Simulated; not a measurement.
# Amorphous Ga2O3: valence band and core levels, part 4 of 7

Aim: make a small model of amorphous Ga2O3 and see how disorder spreads its core levels and valence spectrum.

DFT, PBE, plane-wave PAW, default files, scalar-relativistic.

So far. Step 4 (Dynamics at 1650 K): Beyond half the shortest lattice vector, 3.9 Å, g(r) counts periodic images.

**5. Dynamics at 300 K**

A short run with the thermostat set to 300 K, starting from rest and too brief to equilibrate, lets it settle further; the cutoff and mesh are cut down, since only a plausible structure is wanted.

File input.yaml:

```yaml
crystal:
  lattice:
    - [7.7740536044, 0.0, 0.0]
    - [0.0, 7.7740536044, 0.0]
    - [0.0, 0.0, 7.7740536044]
  atoms:
    - { symbol: Ga, position: [0.5363155925, 0.9361704004, 0.7123364537] }
    - { symbol: Ga, position: [0.2361841677, 0.3145767124, 0.7903968063] }
    - { symbol: Ga, position: [-0.0366295912, 0.6858470375, 0.9485459706] }
    - { symbol: Ga, position: [0.5221731779, 0.235933418, 0.1289120769] }
    - { symbol: Ga, position: [0.2463816443, 0.5427167457, 0.5152019316] }
    - { symbol: Ga, position: [0.6561435533, 0.8826251964, 0.1964431475] }
    - { symbol: Ga, position: [0.370827282, 0.6445077117, 0.1530385382] }
    - { symbol: Ga, position: [0.7152835558, 0.5274284893, 0.3346178282] }
    - { symbol: Ga, position: [0.5823946565, 0.2802385122, 0.5856458878] }
    - { symbol: Ga, position: [0.8580939131, 0.2382058405, 0.9020428525] }
    - { symbol: Ga, position: [0.0229407836, 0.9199322497, 0.6670637692] }
    - { symbol: Ga, position: [0.6241992961, 0.5696246455, 0.8029604203] }
    - { symbol: Ga, position: [0.9337122623, 0.2439568936, 0.4920709528] }
    - { symbol: Ga, position: [0.0567248712, -0.1585054081, 0.3193697258] }
    - { symbol: Ga, position: [1.0744560988, 0.3867361795, 0.147487409] }
    - { symbol: Ga, position: [0.2880576601, 0.9724848491, -0.0204308535] }
    - { symbol: O, position: [0.140873588, 0.3426326629, 0.5772582313] }
    - { symbol: O, position: [0.2377324745, 0.8376741012, 0.1685752068] }
    - { symbol: O, position: [0.5592713369, 0.3304026018, 0.3524932414] }
    - { symbol: O, position: [0.7598447399, 0.4271346444, 0.5875068749] }
    - { symbol: O, position: [0.7920236973, 0.724838548, 0.7882519373] }
    - { symbol: O, position: [0.7130864267, 0.8298526055, 0.466013503] }
    - { symbol: O, position: [0.9850699635, 0.4377904465, -0.0647810173] }
    - { symbol: O, position: [0.7463335613, 0.1526404444, 0.0957928266] }
    - { symbol: O, position: [0.6013761138, 0.6598073403, 0.1928292562] }
    - { symbol: O, position: [0.6239083641, 0.1455886634, 0.7709756633] }
    - { symbol: O, position: [0.4687296121, 0.7991586844, -0.079735247] }
    - { symbol: O, position: [0.965063844, 0.1449659936, 0.7206030944] }
    - { symbol: O, position: [0.2540041114, 0.4777158721, 0.2892484733] }
    - { symbol: O, position: [0.4496170554, 0.4309759375, -0.0237472189] }
    - { symbol: O, position: [0.0010892593, 1.0234648272, 0.4186527259] }
    - { symbol: O, position: [0.2939337916, 0.0762441819, 0.7484812872] }
    - { symbol: O, position: [0.14571581, 0.7989559575, 0.8319255713] }
    - { symbol: O, position: [0.5323772225, 0.76178641, 0.5152792037] }
    - { symbol: O, position: [0.4306267347, 0.4786339393, 0.679670162] }
    - { symbol: O, position: [0.1551230298, 0.1954143191, 0.0144346539] }
    - { symbol: O, position: [0.8908902058, 0.780605708, 0.1516806062] }
    - { symbol: O, position: [0.1081883808, 0.7246566729, 0.5312521836] }
    - { symbol: O, position: [0.9383094576, 0.3980391119, 0.3252490864] }
    - { symbol: O, position: [0.4813510772, 0.0170825598, 0.1739860638] }
kpoints:
  mp_grid: { grid: [1, 1, 1] }
scf:
  occupations: { method: fermi_dirac, width: 0.1 }
  n_extra_bands: 26
hamiltonian:
  xc: pbe
  pseudopotentials: { kind: paw }
output:
  forces: true
basis:
  ecutwfc: 320
md:
  timestep: 1.5
  n_steps: 80
  ensemble: nvt_langevin
  temperature: 300
  seed: 2
```

Command:

```
$ dft run input.yaml --threads 8 --pin off --max-ram 40960MiB --backend cuda --events-out ev --progress --plain --runs-dir out
```

Numbers of over 12 decimals in the logs are rounded to 6 here.

The program printed:

```text
[...]
Crystal: 40 atoms, lattice volume = 469.832 Å³
Basis set: ecut = 320 eV, 6043 PW (Γ), exchange–correlation on 96×96×96 points (8 copies of the dense FFT grid, shifted against one another)
Bands: 202, of which v1, the nominal top of the filled ones, is band 176 counted from 1 (175 counted from 0)
Symmetry: 1 space group operations
k-points: 1
[...]
SCF iter   1: F=—  HF=-74133.011975 eV  |F-HF|=—  |Δ(HF+E_count)|=         —  Δρ=1.36e-2  dr2=3.68e-1  ethr=1.77e-3  ⟨swp⟩=6.0  Hψ=681  notcnv=0  defer=4
[...]
SCF iter   2: F=—  HF=-74132.968880 eV  |F-HF|=—  |Δ(HF+E_count)|=   4.31e-2  Δρ=5.60e-3  dr2=5.42e-2  ethr=1.04e-4  ⟨swp⟩=2.0  Hψ=428  notcnv=0  defer=8
[...]
SCF iter  12: F=-74132.990148 eV  HF=-74132.990148 eV  |F-HF|=2.85e-9  |Δ(HF+E_count)|=   2.98e-8  Δρ=1.41e-6  dr2=1.14e-8  ethr=1.14e-11  ⟨swp⟩=4.0  Hψ=620  notcnv=0
SCF 1 converged in 12 iterations: F = -74132.990148 eV  dr2 = 1.14e-8
[...]
md step     0: t =     0.00 fs  T =     0.0 K  F+E_penalty+E_count = -74132.99014787 eV  E_kin = 0.000000 eV  (12 SCF iters)
[...]
SCF 2 converged in 7 iterations: F = -74133.089340 eV  dr2 = 1.11e-8
md step     1: t =     1.50 fs  T =    29.3 K  F+E_penalty+E_count = -74133.08934011 eV  E_kin = 0.151390 eV  (7 SCF iters)
[...]
SCF 3 converged in 8 iterations: F = -74133.373639 eV  dr2 = 3.00e-8
md step     2: t =     3.00 fs  T =    94.9 K  F+E_penalty+E_count = -74133.37363854 eV  E_kin = 0.490461 eV  (8 SCF iters)
[... from here on, the SCF cycles and remarks between the steps are left out ...]
md step     7: t =    10.50 fs  T =   567.4 K  F+E_penalty+E_count = -74135.72474376 eV  E_kin = 2.933905 eV  (6 SCF iters)
md step    12: t =    18.00 fs  T =   619.2 K  F+E_penalty+E_count = -74136.30603271 eV  E_kin = 3.201662 eV  (6 SCF iters)
md step    17: t =    25.50 fs  T =   565.9 K  F+E_penalty+E_count = -74136.29117776 eV  E_kin = 2.925749 eV  (7 SCF iters)
md step    22: t =    33.00 fs  T =   642.9 K  F+E_penalty+E_count = -74136.79803497 eV  E_kin = 3.324066 eV  (6 SCF iters)
md step    27: t =    40.50 fs  T =   641.8 K  F+E_penalty+E_count = -74137.20124966 eV  E_kin = 3.318484 eV  (6 SCF iters)
md step    32: t =    48.00 fs  T =   659.8 K  F+E_penalty+E_count = -74137.40415704 eV  E_kin = 3.411627 eV  (6 SCF iters)
md step    37: t =    55.50 fs  T =   553.8 K  F+E_penalty+E_count = -74137.20375894 eV  E_kin = 2.863138 eV  (6 SCF iters)
md step    39: t =    58.50 fs  T =   558.3 K  F+E_penalty+E_count = -74137.28321491 eV  E_kin = 2.886382 eV  (7 SCF iters)
md step    40: t =    60.00 fs  T =   558.9 K  F+E_penalty+E_count = -74137.36083075 eV  E_kin = 2.889881 eV  (9 SCF iters)
md step    41: t =    61.50 fs  T =   577.8 K  F+E_penalty+E_count = -74137.45818390 eV  E_kin = 2.987567 eV  (6 SCF iters)
md step    42: t =    63.00 fs  T =   560.9 K  F+E_penalty+E_count = -74137.55658277 eV  E_kin = 2.900131 eV  (6 SCF iters)
md step    43: t =    64.50 fs  T =   559.9 K  F+E_penalty+E_count = -74137.65477386 eV  E_kin = 2.895140 eV  (6 SCF iters)
md step    44: t =    66.00 fs  T =   561.1 K  F+E_penalty+E_count = -74137.75249900 eV  E_kin = 2.901286 eV  (7 SCF iters)
md step    45: t =    67.50 fs  T =   585.0 K  F+E_penalty+E_count = -74137.84661569 eV  E_kin = 3.024759 eV  (6 SCF iters)
md step    46: t =    69.00 fs  T =   603.2 K  F+E_penalty+E_count = -74137.93097081 eV  E_kin = 3.118592 eV  (6 SCF iters)
md step    47: t =    70.50 fs  T =   582.4 K  F+E_penalty+E_count = -74137.99323252 eV  E_kin = 3.011214 eV  (6 SCF iters)
md step    48: t =    72.00 fs  T =   567.6 K  F+E_penalty+E_count = -74138.03182872 eV  E_kin = 2.934862 eV  (7 SCF iters)
md step    49: t =    73.50 fs  T =   551.6 K  F+E_penalty+E_count = -74138.05120547 eV  E_kin = 2.852244 eV  (6 SCF iters)
md step    50: t =    75.00 fs  T =   549.5 K  F+E_penalty+E_count = -74138.05055540 eV  E_kin = 2.840914 eV  (9 SCF iters)
md step    51: t =    76.50 fs  T =   545.6 K  F+E_penalty+E_count = -74138.03258168 eV  E_kin = 2.821186 eV  (6 SCF iters)
md step    52: t =    78.00 fs  T =   525.5 K  F+E_penalty+E_count = -74138.00152737 eV  E_kin = 2.716919 eV  (6 SCF iters)
md step    53: t =    79.50 fs  T =   505.9 K  F+E_penalty+E_count = -74137.95941618 eV  E_kin = 2.615948 eV  (6 SCF iters)
md step    54: t =    81.00 fs  T =   484.9 K  F+E_penalty+E_count = -74137.91093278 eV  E_kin = 2.507244 eV  (6 SCF iters)
md step    55: t =    82.50 fs  T =   493.2 K  F+E_penalty+E_count = -74137.86520525 eV  E_kin = 2.549941 eV  (6 SCF iters)
md step    56: t =    84.00 fs  T =   459.0 K  F+E_penalty+E_count = -74137.82664553 eV  E_kin = 2.373324 eV  (6 SCF iters)
md step    57: t =    85.50 fs  T =   442.5 K  F+E_penalty+E_count = -74137.80292708 eV  E_kin = 2.287797 eV  (6 SCF iters)
md step    58: t =    87.00 fs  T =   456.1 K  F+E_penalty+E_count = -74137.80241050 eV  E_kin = 2.358299 eV  (6 SCF iters)
[...]
SCF iter   1: F=—  HF=-74137.829512 eV  |F-HF|=—  |Δ(HF+E_count)|=         —  Δρ=3.57e-4  dr2=1.80e-4  ethr=3.90e-7  ⟨swp⟩=4.0  Hψ=549  notcnv=0  defer=12
[...]
SCF iter   2: F=—  HF=-74137.829509 eV  |F-HF|=—  |Δ(HF+E_count)|=   2.52e-6  Δρ=1.67e-4  dr2=3.60e-5  ethr=5.13e-8  ⟨swp⟩=2.0  Hψ=410  notcnv=0  defer=12
[...]
SCF iter   6: F=-74137.830891 eV  HF=-74137.830891 eV  |F-HF|=6.93e-9  |Δ(HF+E_count)|=   2.47e-8  Δρ=2.44e-6  dr2=2.74e-8  ethr=1.14e-11  ⟨swp⟩=2.0  Hψ=748  notcnv=0
SCF 60 converged in 6 iterations: F = -74137.830891 eV  dr2 = 2.74e-8
md step    59: t =    88.50 fs  T =   458.7 K  F+E_penalty+E_count = -74137.83089133 eV  E_kin = 2.371466 eV  (6 SCF iters)
[...]
```

Run time: 13 s. Hardware: 1 × NVIDIA GB200 with 8 threads of Arm Neoverse V2, shared host; peak memory 1 GiB.

The trajectory, sampled:

```
time (fs)  T (K)  potential (meV/atom)
      0.0      0                   0.0
      9.0    496                 -58.0
     15.0    668                 -83.6
     24.0    546                 -80.8
     33.0    643                 -95.2
     39.0    620                -102.9
     48.0    660                -110.4
     57.0    545                -106.0
     63.0    561                -114.2
     72.0    568                -126.0
     81.0    485                -123.0
     87.0    456                -120.3
     96.0    488                -130.2
    105.0    466                -130.7
    111.0    462                -130.1
    120.0    500                -136.6
```

Mean square displacement at the end: Ga 0.11 Å², O 0.19 Å².

Positions (Å) and forces (eV/Å) at 120.0 fs:

```xyz
40
Lattice="7.774 0.000 0.000 0.000 7.774 0.000 0.000 0.000 7.774" Properties=species:S:1:pos:R:3:forces:R:3 pbc="T T T"
Ga    4.266    7.242    5.729   -0.828    0.184   -0.645
Ga    2.069    1.993    6.424   -0.029    0.946   -0.485
Ga   -0.489    5.348    7.380   -1.369   -0.444    0.317
Ga    4.372    1.854    0.954   -0.474   -0.729   -0.570
Ga    1.989    4.247    3.818   -2.064    0.557    0.892
Ga    5.144    6.916    1.535   -0.090    0.404   -0.779
Ga    2.992    4.607    0.778    0.708    0.996   -0.534
Ga    5.593    4.237    2.853    0.091   -0.301   -0.148
Ga    4.258    2.292    4.393    1.076   -0.166    0.584
Ga    6.446    1.868    6.855   -0.767   -1.019    0.396
Ga   -0.007    6.992    4.967    0.413   -0.402    1.014
Ga    4.636    4.647    6.070    0.383   -0.566    0.435
Ga    7.480    2.054    4.145    0.598    0.774   -0.283
Ga    0.580   -1.156    2.311   -0.241    0.760    1.455
Ga    8.298    2.759    1.256    0.502   -0.885   -1.653
Ga    2.039    7.346   -0.151    0.865   -0.628   -0.326
O     1.218    2.935    5.017    0.310    0.066   -0.570
O     1.931    6.090    1.266   -0.162    0.043   -0.476
O     4.403    2.632    2.598   -0.058   -0.010    0.209
O     5.986    3.427    4.606   -0.592   -0.328    1.019
O     5.927    6.140    6.195   -0.623   -0.381   -0.910
O     5.251    6.471    3.408    0.028    0.000   -0.200
O     7.202    3.444   -0.303    0.945    1.228    0.670
O     6.048    1.025    0.698   -0.561    0.137   -0.048
O     4.749    5.041    1.280    0.164   -0.905    0.666
O     4.772    1.307    5.961    0.426    0.530   -0.843
O     3.402    5.785   -0.843    0.435    0.407   -0.498
O     7.368    0.936    5.618   -0.209    0.110    0.555
O     1.995    3.642    2.038   -0.496   -0.618    0.073
O     3.497    3.162   -0.424    0.008   -1.041    0.410
O     0.359    8.116    3.446    0.219   -0.790   -1.186
O     2.527    0.310    5.799   -0.636   -0.125    0.734
O     0.766    6.320    6.587    0.536    0.434   -0.716
O     3.802    6.783    3.779    1.328    0.154    1.826
O     3.624    4.100    4.600   -0.098    0.051   -0.315
O     1.192    1.302    0.190   -0.044    0.861    0.188
O     6.951    6.242    1.218   -0.576   -0.129   -0.004
O     0.438    5.492    3.856    0.885   -0.359   -0.519
O     7.065    2.854    2.502   -0.565    0.702    0.724
O     3.573    0.163    1.090    0.562    0.482   -0.461
```

The pair distribution g(r) has structure finer than the step of the table below, so its rows give means over 0.2 Å, whole bins alone (the curve runs from 0.0340 to 5.41 Å). Peaks (Å: height): O–O 1.53: 0.611, 2.82: 2.54, 3.16: 2.15, 3.98: 1.24, 4.32: 0.793, 4.59: 1.05, 5.14: 1.55; O–Ga 1.87: 8.23, 4.59: 1.74; Ga–Ga 2.96: 3.31, 3.23: 2.57, 3.44: 1.91, 3.78: 1.47, 4.32: 1.64, 4.73: 0.961, 5.20: 1.47.

From the last frames. Pair distribution g(r) against r; means over each step:

| r (Å) | O–O | O–Ga | Ga–Ga |
| --- | --- | --- | --- |
| 1.2 | 0 | 0 | 0 |
| 1.4 | 0.116 | 0 | 0 |
| 1.6 | 0.168 | 0.0497 | 0 |
| 1.8 | 0 | 4.11 | 0 |
| 2.0 | 0 | 4.42 | 0 |
| 2.2 | 0.0161 | 0.636 | 0 |
| 2.4 | 0.512 | 0.213 | 0 |
| 2.6 | 1.66 | 0.158 | 0.229 |
| 2.8 | 2.31 | 0.403 | 1.09 |
| 3.0 | 1.69 | 0.532 | 2.45 |
| 3.2 | 1.82 | 0.877 | 2.16 |
| 3.4 | 0.872 | 0.866 | 1.77 |
| 3.6 | 0.677 | 0.759 | 1.08 |
| 3.8 | 0.664 | 1.02 | 1.11 |
| 4.0 | 1.01 | 0.989 | 0.694 |
| 4.2 | 0.617 | 1.23 | 0.536 |
| 4.4 | 0.558 | 1.47 | 0.975 |
| 4.6 | 0.881 | 1.55 | 0.543 |
| 4.8 | 0.843 | 1.24 | 0.651 |
| 5.0 | 1.41 | 1.00 | 0.938 |
| 5.2 | 1.24 | 0.722 | 1.10 |

Beyond half the shortest lattice vector, 3.9 Å, g(r) counts periodic images.

Numbers from this step:

- free energy: -74138.4538 eV
- Fermi energy: 8.979 eV
- gap by band count: 2.231 eV

[end of part 4 of 7]

[Logs are printed without paths, hosts, clocks, repeated set-up lines and the standing remarks that a program may print on its own settings, such as how far it seeks lower states.]

[Hosts, paths, dates, database ids (printed as entryN), source tags and the programs' standing remarks are cut or masked in the printed files.]

[Maps of the electrostatic potential energy from the program leave out the sawtooth potential of an applied field or a dipole correction, so their vacuum need not be flat; work functions include it.]
